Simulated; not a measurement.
## linear Rh chain: how converged is the conductance?

Aim: which of lead length, box width, cutoff and smearing moves the conductance, and what does each cost?

Program: an electronic-structure code. Level of theory: DFT PBE, plane waves, PAW; relaxation of a chain's period, in the first sound run; inputs show where later runs differ. Results are calculated unless marked as measured.

This is a report of a sequence of runs, with most program output left out.

## 1. The starting structure

The cell holds 1 atom: 1 Rh. Its edges and angles: a = 7.500 Å, b = 7.500 Å, c = 2.641 Å, α = 90.0°, β = 90.0°, γ = 90.0°. Vacuum lies along a and b. The structure's axis is c.

## 2. The relaxed wire

Band widths follow the bond lengths, so the chain is relaxed first. The atoms and the third cell vector are free; the box across stays fixed as vacuum. Moments are seeded so that a magnetic state can form if it lies lower. A Fermi-Dirac smearing is set since the result may be a metal. The pressure printed is a third of the stress's trace over the whole box, vacuum included; only the stress along the axis is relaxed.

input.yaml reads:

```yaml
crystal:
  lattice:
    - [7.5, 0.0, 0.0]
    - [0.0, 7.5, 0.0]
    - [0.0, 0.0, 2.6412]
  atoms:
    - { symbol: Rh, position: [0.5, 0.5, 0.0], spin: 1.0 }
magnetization:
  spin_polarized: true
kpoints:
  mp_grid: { grid: [1, 1, 31] }
scf:
  occupations: { method: fermi_dirac, width: 0.05 }
hamiltonian:
  xc: pbe
relax:
  cell: { fix: [a, b, alpha, beta, gamma] }
  max_steps: 60
```

Run with:

```console
$ dft run input.yaml --threads 4 --pin off --max-ram 8192MiB --backend cpu --events-out ev --progress --plain --runs-dir out
```

Run time: 13 s. Hardware: 4 threads of Arm Neoverse V1, shared host; peak memory 0.38 GiB; 44 s of CPU time.

Relaxation path:

```csv
step,energy less that of the first step (eV),largest force component (eV/Å),pressure (GPa),volume (Å³)
1,0.0000,0.0000,-1.44,148.57
2,-0.2038,0.0000,-2.04,141.32
3,-0.4462,0.0000,-1.57,134.08
4,-0.5673,0.0000,-0.26,126.84
5,-0.5681,0.0000,-0.04,125.98
6,-0.5683,0.0000,-0.10,126.23
7*,-0.5652,0.0000,-0.10,126.23
```

Relaxation steps marked * repeat the geometry before them on a plane-wave basis chosen anew for their cell, so energy and pressure can jump there.

```csv
cell as run,before,after,change
c (Å),2.641,2.244,-15.0 %
```

The relaxed structure:

```xyz
1
Lattice="7.5000 0.0000 0.0000 0.0000 7.5000 0.0000 0.0000 0.0000 2.2441" Properties=species:S:1:pos:R:3
Rh    3.7500    3.7500    0.0000
```

This step gave:

```
energy at zero smearing    : -6399.6589 eV
total moment               : 0.3615 μB
absolute moment            : 0.3616 μB
cell length along the wire : 2.244 Å
```

Site moment by atom:

```csv
atom,site moment (μB)
Rh1,0.268
```

The cell's length comes to 2.244 Å with an absolute moment of 0.36 μB a cell. That is -15 % against the start, more than a small adjustment.

The cell shrank by 15.0 % in its periodic edges.

## 3. Transmission between the leads, lattice sites 14, setting base run

This step: DFT PBE, plane waves, PAW; transmission of a junction in a chain.

System of this step: linear Rh chain, one bond stretched by 0.5 Å. The cell holds 14 atoms: 14 Rh. Cell: a = 7.500 Å, b = 7.500 Å, c = 31.918 Å, α = 90.0°, β = 90.0°, γ = 90.0°. Vacuum lies along a and b. The structure's axis is c.

The base run has 14 atoms, a box of 7.5 Å, 420 eV and a smearing of 0.05 eV. The cell is read as a scatterer between two semi-infinite leads, named by two sites one period apart, and the states in its potential are matched to the leads' at each energy.

input.yaml reads:

```yaml
crystal:
  lattice:
    - [7.5, 0.0, 0.0]
    - [0.0, 7.5, 0.0]
    - [0.0, 0.0, 31.9177412357]
  atoms:
    - { symbol: Rh, position: [0.5, 0.5, 0.0], spin: 0.36 }
    - { symbol: Rh, position: [0.5, 0.5, 0.070309624], spin: 0.36 }
    - { symbol: Rh, position: [0.5, 0.5, 0.140619247], spin: 0.36 }
    - { symbol: Rh, position: [0.5, 0.5, 0.210928871], spin: 0.36 }
    - { symbol: Rh, position: [0.5, 0.5, 0.281238495], spin: 0.36 }
    - { symbol: Rh, position: [0.5, 0.5, 0.351548118], spin: 0.36 }
    - { symbol: Rh, position: [0.5, 0.5, 0.421857742], spin: 0.36 }
    - { symbol: Rh, position: [0.5, 0.5, 0.507832634], spin: 0.36 }
    - { symbol: Rh, position: [0.5, 0.5, 0.578142258], spin: 0.36 }
    - { symbol: Rh, position: [0.5, 0.5, 0.648451882], spin: 0.36 }
    - { symbol: Rh, position: [0.5, 0.5, 0.718761505], spin: 0.36 }
    - { symbol: Rh, position: [0.5, 0.5, 0.789071129], spin: 0.36 }
    - { symbol: Rh, position: [0.5, 0.5, 0.859380753], spin: 0.36 }
    - { symbol: Rh, position: [0.5, 0.5, 0.929690376], spin: 0.36 }
magnetization:
  spin_polarized: true
kpoints:
  mp_grid: { grid: [1, 1, 4] }
scf:
  occupations: { method: fermi_dirac, width: 0.05 }
hamiltonian:
  xc: pbe
output:
  transmission:
    e_range: [-2, 2]
    de: 0.035
    kmesh: [1, 1]
    reduced_basis: true
    leads: [[13, 0]]
  write_potential: true
  write_density: true
  volumetric_format: npy
```

Elapsed: 3.3 min, on 4 threads; peak memory 4.6 GiB; 12 min of CPU time.

This step gave:

| Quantity | Value |
| --- | --- |
| energy at zero smearing | -89594.6745 eV |
| total moment | 4.524 μB |
| absolute moment | 4.592 μB |
| transmission at the energy nearest the Fermi level, spin up | 2.711 |
| transmission at the energy nearest the Fermi level, spin down | 4.790 |
| channels at the energy nearest the Fermi level, spin up | 4 |
| channels at the energy nearest the Fermi level, spin down | 6 |
| step of the lead's Hamiltonian | 36.2 meV |
| conductance of the lead as this run defines it | 4.818 G₀ |
| conductance of the junction | 3.550 G₀ |

Transmission against energy, zero at the Fermi level:

```csv
energy (eV),spin up,spin down
-2.000,1.35,1.18
-1.895,1.41,1.24
-1.790,1.47,1.29
-1.685,1.52,1.34
-1.615,1.55,1.38
-1.510,1.59,1.43
-1.405,1.93,1.49
-1.370,2.22,1.51
-1.300,1.89,1.55
-1.195,1.92,1.67
-1.090,2.22,1.71
-0.985,2.68,1.84
-0.915,2.91,2.03
-0.810,3.29,2.21
-0.705,3.50,2.36
-0.600,3.97,2.51
-0.530,4.43,2.64
-0.495,4.40,2.70
-0.390,3.30,2.85
-0.285,3.36,3.22
-0.215,2.90,4.01
-0.110,2.81,4.73
-0.040,2.74,4.82
-0.005,2.71,4.79
0.100,2.61,3.04
0.205,2.50,3.16
0.310,2.42,3.25
0.415,2.35,3.28
0.485,2.33,3.27
0.590,2.31,3.19
0.695,2.30,3.05
0.800,2.26,2.86
0.905,2.10,2.66
1.010,1.80,2.47
1.115,1.48,2.25
1.185,1.27,2.08
1.290,1.05,1.94
1.395,1.000,1.56
1.500,1.000,1.000
1.605,0.999,0.999
1.710,0.998,0.999
1.815,0.998,0.999
1.885,0.997,0.999
```

Table of open channels of the lead by energy, zero at the Fermi level:

```csv
energy (eV),spin up,spin down
-2.00,3,3
-1.90,3,3
-1.79,3,3
-1.69,3,3
-1.58,3,3
-1.48,4,3
-1.37,5,3
-1.23,5,5
-1.12,5,5
-1.02,6,5
-0.92,6,6
-0.81,6,6
-0.70,6,6
-0.60,6,6
-0.49,6,6
-0.39,6,6
-0.28,6,6
-0.18,6,6
-0.07,4,6
-0.01,4,6
0.07,4,4
0.17,4,4
0.28,4,4
0.38,4,4
0.48,4,4
0.59,4,4
0.69,4,4
0.80,4,4
0.91,4,4
1.01,4,4
1.11,3,4
1.22,3,4
1.36,1,3
1.47,1,1
1.57,1,1
1.68,1,1
1.78,1,1
1.89,1,1
1.99,1,1
```

Site moment by atom:

```csv
atom,site moment (μB)
Rh1,0.165
Rh2,0.239
Rh3,0.306
Rh4,0.193
Rh5,0.109
Rh6,0.241
Rh7,0.457
Rh8,0.457
Rh9,0.241
Rh10,0.109
Rh11,0.193
Rh12,0.306
Rh13,0.239
Rh14,0.165
```

By hand: the program gives 4.8901 × 10^14 S/m² over the cell's cross-section of 56.25 Å² = 5.625 × 10^-19 m², so one cell conducts 2.751 × 10^-4 S. Divided by G0 = 2e²/h = 7.748 × 10^-5 S this is 3.55 G0, a resistance of 3.64 kΩ.

The conductance is 3.55 G₀, with 4 spin-up and 6 spin-down channels open in the lead. The lead's Hamiltonian steps by 36.2 meV, which the program calls too much for a lead. The largest term of the program's error estimate is 6 %.

## 4. Transmission, lattice sites 8, k-mesh 1×1×7

System of this step: linear Rh chain, one bond stretched by 0.5 Å. The cell holds 8 atoms: 8 Rh. Its edges and angles: a = 7.500 Å, b = 7.500 Å, c = 18.453 Å, α = 90.0°, β = 90.0°, γ = 90.0°. Vacuum lies along a and b. The structure's axis is c.

From the base run, the number of lead atoms is changed: the potential has to level off between the scatterer and its image for the ends to act as leads. Against the base run, the mesh along the wire has 7 points against 4.

input.yaml reads:

```yaml
crystal:
  lattice:
    - [7.5, 0.0, 0.0]
    - [0.0, 7.5, 0.0]
    - [0.0, 0.0, 18.4529949918]
  atoms:
    - { symbol: Rh, position: [0.5, 0.5, 0.0], spin: 0.36 }
    - { symbol: Rh, position: [0.5, 0.5, 0.121613016], spin: 0.36 }
    - { symbol: Rh, position: [0.5, 0.5, 0.243226032], spin: 0.36 }
    - { symbol: Rh, position: [0.5, 0.5, 0.364839048], spin: 0.36 }
    - { symbol: Rh, position: [0.5, 0.5, 0.513547936], spin: 0.36 }
    - { symbol: Rh, position: [0.5, 0.5, 0.635160952], spin: 0.36 }
    - { symbol: Rh, position: [0.5, 0.5, 0.756773968], spin: 0.36 }
    - { symbol: Rh, position: [0.5, 0.5, 0.878386984], spin: 0.36 }
magnetization:
  spin_polarized: true
kpoints:
  mp_grid: { grid: [1, 1, 7] }
scf:
  occupations: { method: fermi_dirac, width: 0.05 }
hamiltonian:
  xc: pbe
output:
  transmission:
    e_range: [-2, 2]
    de: 0.035
    kmesh: [1, 1]
    reduced_basis: true
    leads: [[7, 0]]
  write_potential: true
  write_density: true
  volumetric_format: npy
```

Run time: 97 s. Hardware: 4 threads; peak memory 2 GiB; 5.9 min of CPU time.

The run finished; it serves as a test, and its numbers are not taken as the result.

## 5. The open system, lattice sites 10, k-mesh 1×1×6

System of this step: linear Rh chain, one bond stretched by 0.5 Å. The cell holds 10 atoms: 10 Rh. Cell: a = 7.500 Å, b = 7.500 Å, c = 22.941 Å, α = 90.0°, β = 90.0°, γ = 90.0°. Vacuum lies along a and b. The structure's axis is c.

From the base run, the number of lead atoms is changed: the potential has to level off between the scatterer and its image for the ends to act as leads. Against the base run, the mesh along the wire has 6 points against 4.

input.yaml reads:

```yaml
crystal:
  lattice:
    - [7.5, 0.0, 0.0]
    - [0.0, 7.5, 0.0]
    - [0.0, 0.0, 22.9412437398]
  atoms:
    - { symbol: Rh, position: [0.5, 0.5, 0.0], spin: 0.36 }
    - { symbol: Rh, position: [0.5, 0.5, 0.097820519], spin: 0.36 }
    - { symbol: Rh, position: [0.5, 0.5, 0.195641038], spin: 0.36 }
    - { symbol: Rh, position: [0.5, 0.5, 0.293461558], spin: 0.36 }
    - { symbol: Rh, position: [0.5, 0.5, 0.391282077], spin: 0.36 }
    - { symbol: Rh, position: [0.5, 0.5, 0.510897404], spin: 0.36 }
    - { symbol: Rh, position: [0.5, 0.5, 0.608717923], spin: 0.36 }
    - { symbol: Rh, position: [0.5, 0.5, 0.706538442], spin: 0.36 }
    - { symbol: Rh, position: [0.5, 0.5, 0.804358962], spin: 0.36 }
    - { symbol: Rh, position: [0.5, 0.5, 0.902179481], spin: 0.36 }
magnetization:
  spin_polarized: true
kpoints:
  mp_grid: { grid: [1, 1, 6] }
scf:
  occupations: { method: fermi_dirac, width: 0.05 }
hamiltonian:
  xc: pbe
output:
  transmission:
    e_range: [-2, 2]
    de: 0.035
    kmesh: [1, 1]
    reduced_basis: true
    leads: [[9, 0]]
  write_potential: true
  write_density: true
  volumetric_format: npy
```

It took 91 s on 4 threads; peak memory 2.9 GiB.

The two runs compared:

```csv
quantity,unsound run,this run,difference
total moment (μB),2.2616,2.8789,-0.617
absolute moment (μB),2.3599,2.9175,-0.558
"transmission at the energy nearest the Fermi level, spin up",2.8310,2.8462,-0.0152
"transmission at the energy nearest the Fermi level, spin down",4.2964,4.7253,-0.429
step of the lead's Hamiltonian (meV),97.8,53.4,44.4
conductance of the lead as this run defines it (G₀),4.9741,4.7343,0.240
conductance of the junction (G₀),3.4418,3.5645,-0.123
```

One result that differs is the step of the lead's Hamiltonian, 97.8 meV against 53.4 meV.

The transmission by energy, zero at the Fermi level:

```csv
energy (eV),spin up,spin down
-2.000,1.33,1.22
-1.790,1.40,1.30
-1.615,1.46,1.37
-1.405,1.76,1.47
-1.195,1.86,1.65
-0.985,2.56,1.86
-0.810,3.03,2.30
-0.600,3.71,2.64
-0.460,4.54,2.83
-0.390,4.18,3.01
-0.215,2.88,4.30
-0.075,2.87,4.82
-0.005,2.85,4.73
0.205,2.72,3.04
0.415,2.51,3.09
0.590,2.34,3.04
0.800,2.19,2.84
1.010,2.05,2.49
1.185,1.68,2.01
1.395,1.000,1.34
1.605,0.999,0.999
1.815,0.997,0.999
```

The conductance is 3.56 G₀, with 4 spin-up and 6 spin-down channels open in the lead. The conductance lies +0.4 % from that of the first transmission run. The lead's Hamiltonian steps by 53.4 meV, which the program calls too much for a lead. The largest term of the program's error estimate is 15 %.

## 6. Transmission between the leads, lattice sites 22, k-mesh 1×1×3

System of this step: linear Rh chain, one bond stretched by 0.5 Å. The cell holds 22 atoms: 22 Rh. Cell: a = 7.500 Å, b = 7.500 Å, c = 49.871 Å, α = 90.0°, β = 90.0°, γ = 90.0°. Vacuum lies along a and b. The structure's axis is c.

From the base run, the number of lead atoms is changed: the potential has to level off between the scatterer and its image for the ends to act as leads. Against the base run, the mesh along the wire has 3 points against 4.

input.yaml reads:

```yaml
crystal:
  lattice:
    - [7.5, 0.0, 0.0]
    - [0.0, 7.5, 0.0]
    - [0.0, 0.0, 49.8707362276]
  atoms:
    - { symbol: Rh, position: [0.5, 0.5, 0.0], spin: 0.36 }
    - { symbol: Rh, position: [0.5, 0.5, 0.044998822], spin: 0.36 }
    - { symbol: Rh, position: [0.5, 0.5, 0.089997644], spin: 0.36 }
    - { symbol: Rh, position: [0.5, 0.5, 0.134996465], spin: 0.36 }
    - { symbol: Rh, position: [0.5, 0.5, 0.179995287], spin: 0.36 }
    - { symbol: Rh, position: [0.5, 0.5, 0.224994109], spin: 0.36 }
    - { symbol: Rh, position: [0.5, 0.5, 0.269992931], spin: 0.36 }
    - { symbol: Rh, position: [0.5, 0.5, 0.314991753], spin: 0.36 }
    - { symbol: Rh, position: [0.5, 0.5, 0.359990575], spin: 0.36 }
    - { symbol: Rh, position: [0.5, 0.5, 0.404989396], spin: 0.36 }
    - { symbol: Rh, position: [0.5, 0.5, 0.449988218], spin: 0.36 }
    - { symbol: Rh, position: [0.5, 0.5, 0.50501296], spin: 0.36 }
    - { symbol: Rh, position: [0.5, 0.5, 0.550011782], spin: 0.36 }
    - { symbol: Rh, position: [0.5, 0.5, 0.595010604], spin: 0.36 }
    - { symbol: Rh, position: [0.5, 0.5, 0.640009425], spin: 0.36 }
    - { symbol: Rh, position: [0.5, 0.5, 0.685008247], spin: 0.36 }
    - { symbol: Rh, position: [0.5, 0.5, 0.730007069], spin: 0.36 }
    - { symbol: Rh, position: [0.5, 0.5, 0.775005891], spin: 0.36 }
    - { symbol: Rh, position: [0.5, 0.5, 0.820004713], spin: 0.36 }
    - { symbol: Rh, position: [0.5, 0.5, 0.865003535], spin: 0.36 }
    - { symbol: Rh, position: [0.5, 0.5, 0.910002356], spin: 0.36 }
    - { symbol: Rh, position: [0.5, 0.5, 0.955001178], spin: 0.36 }
magnetization:
  spin_polarized: true
kpoints:
  mp_grid: { grid: [1, 1, 3] }
scf:
  occupations: { method: fermi_dirac, width: 0.05 }
hamiltonian:
  xc: pbe
output:
  transmission:
    e_range: [-2, 2]
    de: 0.035
    kmesh: [1, 1]
    reduced_basis: true
    leads: [[21, 0]]
  write_potential: true
  write_density: true
  volumetric_format: npy
```

It took 7.4 min on 4 threads; peak memory 6.5 GiB.

The transmission by energy, zero at the Fermi level:

```csv
energy (eV),spin up,spin down
-2.00,1.34,1.18
-1.90,1.40,1.24
-1.79,1.46,1.29
-1.69,1.50,1.35
-1.58,1.55,1.41
-1.48,1.64,1.47
-1.37,2.11,1.52
-1.33,2.35,1.54
-1.23,1.86,1.65
-1.12,2.11,1.66
-1.02,2.59,1.75
-0.92,2.84,1.98
-0.81,3.19,2.23
-0.70,3.48,2.39
-0.60,3.97,2.57
-0.49,4.63,2.74
-0.39,3.23,2.86
-0.28,3.57,3.17
-0.18,2.92,4.45
-0.07,2.77,4.74
-0.01,2.65,4.82
0.07,2.54,3.02
0.17,2.43,3.22
0.28,2.41,3.35
0.38,2.45,3.37
0.48,2.48,3.26
0.59,2.45,3.07
0.69,2.32,2.87
0.80,2.14,2.77
0.91,1.96,2.72
1.01,1.81,2.61
1.11,1.63,2.35
1.22,1.23,1.87
1.36,1.000,1.70
1.47,1.000,1.000
1.57,0.999,1.000
1.68,0.998,0.999
1.78,0.998,0.999
1.89,0.997,0.999
1.99,0.996,0.998
```

The conductance is 3.50 G₀, with 4 spin-up and 6 spin-down channels open in the lead. The conductance lies -1.3 % from that of the first transmission run. The lead's Hamiltonian steps by 11.3 meV, which the program lets pass, though it counts in the error estimate.

## 7. Transmission, box width 5 Å

System of this step: linear Rh chain, one bond stretched by 0.5 Å. The cell holds 14 atoms: 14 Rh. Its edges and angles: a = 5.000 Å, b = 5.000 Å, c = 31.918 Å, α = 90.0°, β = 90.0°, γ = 90.0°. The structure's axis is c.

From the base run, the box is changed in width: a narrow box couples the chain to its images, a wide one costs plane waves.

input.yaml reads:

```yaml
crystal:
  lattice:
    - [5.0, 0.0, 0.0]
    - [0.0, 5.0, 0.0]
    - [0.0, 0.0, 31.9177412357]
  atoms:
    - { symbol: Rh, position: [0.5, 0.5, 0.0], spin: 0.36 }
    - { symbol: Rh, position: [0.5, 0.5, 0.070309624], spin: 0.36 }
    - { symbol: Rh, position: [0.5, 0.5, 0.140619247], spin: 0.36 }
    - { symbol: Rh, position: [0.5, 0.5, 0.210928871], spin: 0.36 }
    - { symbol: Rh, position: [0.5, 0.5, 0.281238495], spin: 0.36 }
    - { symbol: Rh, position: [0.5, 0.5, 0.351548118], spin: 0.36 }
    - { symbol: Rh, position: [0.5, 0.5, 0.421857742], spin: 0.36 }
    - { symbol: Rh, position: [0.5, 0.5, 0.507832634], spin: 0.36 }
    - { symbol: Rh, position: [0.5, 0.5, 0.578142258], spin: 0.36 }
    - { symbol: Rh, position: [0.5, 0.5, 0.648451882], spin: 0.36 }
    - { symbol: Rh, position: [0.5, 0.5, 0.718761505], spin: 0.36 }
    - { symbol: Rh, position: [0.5, 0.5, 0.789071129], spin: 0.36 }
    - { symbol: Rh, position: [0.5, 0.5, 0.859380753], spin: 0.36 }
    - { symbol: Rh, position: [0.5, 0.5, 0.929690376], spin: 0.36 }
magnetization:
  spin_polarized: true
kpoints:
  mp_grid: { grid: [1, 1, 4] }
scf:
  occupations: { method: fermi_dirac, width: 0.05 }
hamiltonian:
  xc: pbe
output:
  transmission:
    e_range: [-2, 2]
    de: 0.035
    kmesh: [1, 1]
    reduced_basis: true
    leads: [[13, 0]]
  write_potential: true
  write_density: true
  volumetric_format: npy
```

Wall time 1.8 min (4 threads); peak memory 2.2 GiB.

The run finished; it serves as a test, and its numbers are not taken as the result.

Side by side:

```csv
quantity,this run,sound run,difference
energy at zero smearing (eV),-89601.59,-89594.67,-6.91
total moment (μB),6.4084,4.5240,1.88
absolute moment (μB),6.6650,4.5923,2.07
"transmission at the energy nearest the Fermi level, spin up",2.3888,2.7112,-0.322
"transmission at the energy nearest the Fermi level, spin down",3.4526,4.7898,-1.34
step of the lead's Hamiltonian (meV),76.5,36.2,40.3
conductance of the lead as this run defines it (G₀),4.7812,4.8176,-0.0364
conductance of the junction (G₀),2.9325,3.5501,-0.618
```

The two runs differ clearly in the step of the lead's Hamiltonian: 76.5 meV against 36.2 meV.

## 8. Transmission, box width 6 Å

The cell differs from the one that the last finished run ended in (a 5.000 → 6.000 Å, b 5.000 → 6.000 Å).

input.yaml: that of step 7 with these lines changed.

```diff
@@ -2,4 +2,4 @@
   lattice:
-    - [5.0, 0.0, 0.0]
-    - [0.0, 5.0, 0.0]
+    - [6.0, 0.0, 0.0]
+    - [0.0, 6.0, 0.0]
     - [0.0, 0.0, 31.9177412357]
```

Elapsed: 2.3 min, on 4 threads; peak memory 3.1 GiB; 8.9 min of CPU time.

The conductance is 3.46 G₀, with 4 spin-up and 6 spin-down channels open in the lead. The conductance lies -2.5 % from that of the first transmission run. The cell's energy moves by -1.90 eV against the base run, a measure of how much the chain feels its images. The lead's Hamiltonian steps by 42.7 meV, which the program calls too much for a lead. The largest term of the program's error estimate is 6 %.

## 9. The open system, box width 10 Å

The cell differs from that of the last finished run only in the vacuum's length (a 6.000 → 10.000 Å, b 6.000 → 10.000 Å).

input.yaml: that of step 8 with these lines changed.

```diff
@@ -2,4 +2,4 @@
   lattice:
-    - [6.0, 0.0, 0.0]
-    - [0.0, 6.0, 0.0]
+    - [10.0, 0.0, 0.0]
+    - [0.0, 10.0, 0.0]
     - [0.0, 0.0, 31.9177412357]
```

Elapsed: 6.6 min, on 4 threads; peak memory 7.1 GiB.

The conductance is 3.54 G₀, with 4 spin-up and 6 spin-down channels open in the lead. The conductance lies -0.4 % from that of the first transmission run. The cell's energy moves by +0.36 eV against the base run, a measure of how much the chain feels its images. The lead's Hamiltonian steps by 35.2 meV, which the program calls too much for a lead. The largest term of the program's error estimate is 6 %.

(Continued in part 2 of 2.)

[Logs are printed without paths, hosts, clocks, repeated set-up lines and the standing remarks that a program may print on its own settings, such as how far it seeks lower states.]

[Hosts, paths, dates, database ids (printed as entryN), source tags and the programs' standing remarks are cut or masked in the printed files.]
